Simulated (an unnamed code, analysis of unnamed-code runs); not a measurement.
# An added electron started on Y in YVO4 (I4_1/amd)

Aim: the energy barrier that a trapped electron meets when it moves from one Y atom to another one nearby in YVO4 (I4_1/amd). The model is a cell of 96 host atoms.

Program: the unnamed code. Level of theory: plane-wave PAW DFT, PBEsol+U; relaxation of all atoms of a supercell at fixed charge in a uniform background; PAW set soft_1. Results are calculated unless marked as measured.

## Step 1: Starting point

The cell holds 96 atoms: 16 Y, 16 V and 64 O. Its edges and angles: a = 11.832 Å, b = 11.832 Å, c = 11.832 Å, α = 106.1°, β = 106.1°, γ = 116.3°. It derives from YVO4 (space group I4_1/amd). Nearest the centre at fractional (0.438, 0.562, 0.375): O79 at 1.33 Å, O9 at 1.33 Å, Y26 at 1.94 Å, Y85 at 1.94 Å, O53 at 2.88 Å, O10 at 2.88 Å, O92 at 2.88 Å, O35 at 2.88 Å.

Hubbard terms: Y d 4.0 eV. They were chosen, not fitted, to curb self-interaction in the shells named, the trial site's among them. The two sites are Y85 and Y26. The cell's shortest repeat is 11.8 Å.

## Step 2: The cell without the carrier

The neutral cell is relaxed first, from small random displacements, so that bond lengths and moments with the carrier can be set beside those of a relaxed cell without it.

neutral.relax/input.yaml

```yaml
crystal:
  lattice:
    - [-7.10835796, 7.10835796, 6.23950388]
    - [7.10835796, -7.10835796, 6.23950388]
    - [7.10835796, 7.10835796, -6.23950388]
  atoms:
    - { symbol: "Y", position: [0.0, 0.0, 0.0] }
    - { symbol: "Y", position: [0.375, 0.125, 0.25] }
    - { symbol: V, position: [0.25, 0.25, 0.0] }
    - { symbol: V, position: [0.125, 0.375, 0.25] }
    - { symbol: O, position: [0.037602, 0.379913, 0.342311] }
    - { symbol: O, position: [0.254913, 0.162602, 0.092311] }
    - { symbol: O, position: [0.070291, 0.162602, 0.407689] }
    - { symbol: O, position: [0.037602, 0.195291, 0.157689] }
    - { symbol: O, position: [0.304709, 0.462398, 0.342311] }
    - { symbol: O, position: [0.337398, 0.429709, 0.092311] }
    - { symbol: O, position: [0.337398, 0.245087, 0.407689] }
    - { symbol: O, position: [0.120087, 0.462398, 0.157689] }
    - { symbol: "Y", position: [0.0, 0.0, 0.5] }
    - { symbol: "Y", position: [0.375, 0.125, 0.75] }
    - { symbol: V, position: [0.25, 0.25, 0.5] }
    - { symbol: V, position: [0.125, 0.375, 0.75] }
    - { symbol: O, position: [0.037602, 0.379913, 0.842311] }
    - { symbol: O, position: [0.254913, 0.162602, 0.592311] }
    - { symbol: O, position: [0.070291, 0.162602, 0.907689] }
    - { symbol: O, position: [0.037602, 0.195291, 0.657689] }
    - { symbol: O, position: [0.304709, 0.462398, 0.842311] }
    - { symbol: O, position: [0.337398, 0.429709, 0.592311] }
    - { symbol: O, position: [0.337398, 0.245087, 0.907689] }
    - { symbol: O, position: [0.120087, 0.462398, 0.657689] }
    - { symbol: "Y", position: [0.0, 0.5, 0.0] }
    - { symbol: "Y", position: [0.375, 0.625, 0.25] }
    - { symbol: V, position: [0.25, 0.75, 0.0] }
    - { symbol: V, position: [0.125, 0.875, 0.25] }
    - { symbol: O, position: [0.037602, 0.879913, 0.342311] }
    - { symbol: O, position: [0.254913, 0.662602, 0.092311] }
    - { symbol: O, position: [0.070291, 0.662602, 0.407689] }
    - { symbol: O, position: [0.037602, 0.695291, 0.157689] }
    - { symbol: O, position: [0.304709, 0.962398, 0.342311] }
    - { symbol: O, position: [0.337398, 0.929709, 0.092311] }
    - { symbol: O, position: [0.337398, 0.745087, 0.407689] }
    - { symbol: O, position: [0.120087, 0.962398, 0.157689] }
    - { symbol: "Y", position: [0.0, 0.5, 0.5] }
    - { symbol: "Y", position: [0.375, 0.625, 0.75] }
    - { symbol: V, position: [0.25, 0.75, 0.5] }
    - { symbol: V, position: [0.125, 0.875, 0.75] }
    - { symbol: O, position: [0.037602, 0.879913, 0.842311] }
    - { symbol: O, position: [0.254913, 0.662602, 0.592311] }
    - { symbol: O, position: [0.070291, 0.662602, 0.907689] }
    - { symbol: O, position: [0.037602, 0.695291, 0.657689] }
    - { symbol: O, position: [0.304709, 0.962398, 0.842311] }
    - { symbol: O, position: [0.337398, 0.929709, 0.592311] }
    - { symbol: O, position: [0.337398, 0.745087, 0.907689] }
    - { symbol: O, position: [0.120087, 0.962398, 0.657689] }
    - { symbol: "Y", position: [0.5, 0.0, 0.0] }
    - { symbol: "Y", position: [0.875, 0.125, 0.25] }
    - { symbol: V, position: [0.75, 0.25, 0.0] }
    - { symbol: V, position: [0.625, 0.375, 0.25] }
    - { symbol: O, position: [0.537602, 0.379913, 0.342311] }
    - { symbol: O, position: [0.754913, 0.162602, 0.092311] }
    - { symbol: O, position: [0.570291, 0.162602, 0.407689] }
    - { symbol: O, position: [0.537602, 0.195291, 0.157689] }
    - { symbol: O, position: [0.804709, 0.462398, 0.342311] }
    - { symbol: O, position: [0.837398, 0.429709, 0.092311] }
    - { symbol: O, position: [0.837398, 0.245087, 0.407689] }
    - { symbol: O, position: [0.620087, 0.462398, 0.157689] }
    - { symbol: "Y", position: [0.5, 0.0, 0.5] }
    - { symbol: "Y", position: [0.875, 0.125, 0.75] }
    - { symbol: V, position: [0.75, 0.25, 0.5] }
    - { symbol: V, position: [0.625, 0.375, 0.75] }
    - { symbol: O, position: [0.537602, 0.379913, 0.842311] }
    - { symbol: O, position: [0.754913, 0.162602, 0.592311] }
    - { symbol: O, position: [0.570291, 0.162602, 0.907689] }
    - { symbol: O, position: [0.537602, 0.195291, 0.657689] }
    - { symbol: O, position: [0.804709, 0.462398, 0.842311] }
    - { symbol: O, position: [0.837398, 0.429709, 0.592311] }
    - { symbol: O, position: [0.837398, 0.245087, 0.907689] }
    - { symbol: O, position: [0.620087, 0.462398, 0.657689] }
    - { symbol: "Y", position: [0.5, 0.5, 0.0] }
    - { symbol: "Y", position: [0.875, 0.625, 0.25] }
    - { symbol: V, position: [0.75, 0.75, 0.0] }
    - { symbol: V, position: [0.625, 0.875, 0.25] }
    - { symbol: O, position: [0.537602, 0.879913, 0.342311] }
    - { symbol: O, position: [0.754913, 0.662602, 0.092311] }
    - { symbol: O, position: [0.570291, 0.662602, 0.407689] }
    - { symbol: O, position: [0.537602, 0.695291, 0.157689] }
    - { symbol: O, position: [0.804709, 0.962398, 0.342311] }
    - { symbol: O, position: [0.837398, 0.929709, 0.092311] }
    - { symbol: O, position: [0.837398, 0.745087, 0.407689] }
    - { symbol: O, position: [0.620087, 0.962398, 0.157689] }
    - { symbol: "Y", position: [0.5, 0.5, 0.5] }
    - { symbol: "Y", position: [0.875, 0.625, 0.75] }
    - { symbol: V, position: [0.75, 0.75, 0.5] }
    - { symbol: V, position: [0.625, 0.875, 0.75] }
    - { symbol: O, position: [0.537602, 0.879913, 0.842311] }
    - { symbol: O, position: [0.754913, 0.662602, 0.592311] }
    - { symbol: O, position: [0.570291, 0.662602, 0.907689] }
    - { symbol: O, position: [0.537602, 0.695291, 0.657689] }
    - { symbol: O, position: [0.804709, 0.962398, 0.842311] }
    - { symbol: O, position: [0.837398, 0.929709, 0.592311] }
    - { symbol: O, position: [0.837398, 0.745087, 0.907689] }
    - { symbol: O, position: [0.620087, 0.962398, 0.657689] }
basis:
  ecutwfc: 420
  xc_grid: 2
hamiltonian:
  xc: pbesol
  hubbard:
    sites: [{ species: "Y", l: d, u_eff: 4.0 }]
    projectors: ortho-atomic
  pseudopotentials: { kind: paw, paw: { folder: soft_1 }, xc_functional: pbe }
kpoints:
  mp_grid: { grid: [1, 1, 1] }
scf:
  occupations: { method: fermi_dirac, width: 0.01 }
  max_iter: 120
  lower_state_search: "off"
output:
  forces: true
relax:
  f_tol: 0.02
  max_steps: 70
  random_displacement: { amplitude: 0.04, seed: 4273 }
checkpoint:
  write: "../neutral.relax.run"
  compress: false
  write_wavefunctions: true
  write_every: 100000
```

On the command line:

```console
$ dft run input.yaml --threads 32 --pin off --max-ram 84787MiB --backend cuda --events-out ev --progress --plain --runs-dir out --max-vram 78GiB
```

Numbers of over 12 decimals in the logs are rounded to 6 here.

Output:

```text
[... repeated set-up lines and file paths are left out, and long positions are rounded to six places ...]
Engine: dft, aarch64-unknown-linux-gnu
Pseudopotentials: kind: paw
Pseudopotential: Y, paw, valence charge 11, recommended cutoff 420 eV (normal), soft_1/Y.paw
Pseudopotential: V, paw, valence charge 13, recommended cutoff 420 eV (normal), soft_1/V.paw
Pseudopotential: O, paw, valence charge 6, recommended cutoff 420 eV (normal), soft_1/O.paw
Functional definition: PBEsol
  exchange = pbesol_x
  correlation = pbesol_c
[...]
Crystal: 96 atoms, lattice volume = 1261.097 Å³
Basis set: ecut = 420 eV, 24569 PW (Γ), exchange–correlation on 160×160×160 points (8 copies of the dense FFT grid, shifted against one another)
Bands: 480, of which v1, the nominal top of the filled ones, is band 384 counted from 1 (383 counted from 0)
Symmetry: 1 space group operations
k-points: 1
Non-local potential: Y, projectors of the file, l = 0: 3, l = 1: 2, l = 2: 2, l = 3: 1
Non-local potential: V, projectors of the file, l = 0: 3, l = 1: 2, l = 2: 3, l = 3: 1
Non-local potential: O, projectors of the file, l = 0: 2, l = 1: 2, l = 2: 1
PAW form: soft (Blöchl's): semilocal exchange-correlation on the pseudo side does not see the compensation charge
PAW frozen core: Y, regenerated for the run's functional, and the local potential with it (the file was generated under x = pbe(κ = 0.804, μ = 0.219515), c = pbe(β = 0.066725))
PAW frozen core: V, regenerated for the run's functional, and the local potential with it (the file was generated under x = pbe(κ = 0.804, μ = 0.219515), c = pbe(β = 0.066725))
[...]
Harris-Foulkes:  -142874.059951 eV  (|F-HF|=3.29e-8)
Internal energy: -142874.059951 eV  (E = F + TS)
E sigma→0 (E₀):  -142874.059951 eV
Fermi energy:    8.136605 eV
--- Per-component energies (eV) ---
  E_band       = -6673.875617
  E_kinetic    = 20557.410633
  E_local      = -59314.709297  (includes V_loc(G=0)·N_el)
  E_nonlocal   = 5084.601182
  E_hartree    = 22567.814424
  E_xc         = -9206.070369
  E_vxc        = -11426.671506  (∫ρ·V_xc dr)
  E_hubbard    = 37.322108  (on-site DFT+U / exact-exchange correction)
  E_vhub       = 31.076494  (the Hubbard potential's part of the band-sum identity)
  E_paw        = -71814.790978  (= ΣΔE_a)
  E_vpaw       = -6741.295156  (= ΣTr[D̂ρ^β])
  E_aug_tail   = 0.070970  (compensation charges beyond the density's cutoff)
  E_ewald      = -50792.742294
  E_core_change = 7.033669  (= ΣΔE_core)
  E_smearing   = -0.000000  (= −TS)
  E_closure    = 0.000000  (closes the sum)
  Σ components = -142874.059951   (vs F -142874.059951, Δ=0.00e0)
--- Forces (eV/Å), atoms counted from 1 ---
  atom   1  Y     -0.00039938    -0.00016413    -0.00024703
  atom   2  Y      0.00001779     0.00011878     0.00006674
  [... 1 atom left out ...]
  atom   4  V      0.00066594     0.00010603     0.00108604
  [... 2 atoms left out ...]
  [... 90 more lines of this table ...]
  max |Σ_I F_I| component: 2.39e-5 eV/Å
--- Band table (eV) ---
  k-point 0: bands = ["-56.6789", "-56.6789", "-56.6788", "-56.6788", "-56.6784", "-56.6783", "-56.6783", "-56.6783", "-56.6782", [... rest cut ...]
Occupation matrices written to <dir>
--- Relaxed structure (5 steps of the walk, 5 accepted, 0 SCFs on fresh bases) ---
  F+E_penalty+E_count = -142874.05995082 eV   max|allowed force component| = 1.498e-3 eV/Å
  atoms:
    - { symbol: Y, position: [0.000272, 0.000291, 9.078307803169439e-5] }
    - { symbol: Y, position: [0.375260, 0.125335, 0.250141] }
    [... 1 atom left out ...]
    - { symbol: V, position: [0.125305, 0.375276, 0.250121] }
    [... 2 atoms left out ...]
  [... 90 more lines of this table ...]
[key lines of the parts left out:]
SCF converged after 8 iterations
Free energy (F): -142874.059951 eV
```

Run time: 5.3 s. Hardware: 1 × NVIDIA GB200 with 32 threads of Arm Neoverse V2, shared host; peak memory 1.5 GiB.

The largest displacement from an ideal site is 0.008 Å.

(Part 1 of 2 ends here.)

[Logs are printed without paths, hosts, clocks, repeated set-up lines and the standing remarks that a program may print on its own settings, such as how far it seeks lower states.]

[Hosts, paths, dates, database ids (printed as entryN), source tags and the programs' standing remarks are cut or masked in the printed files.]
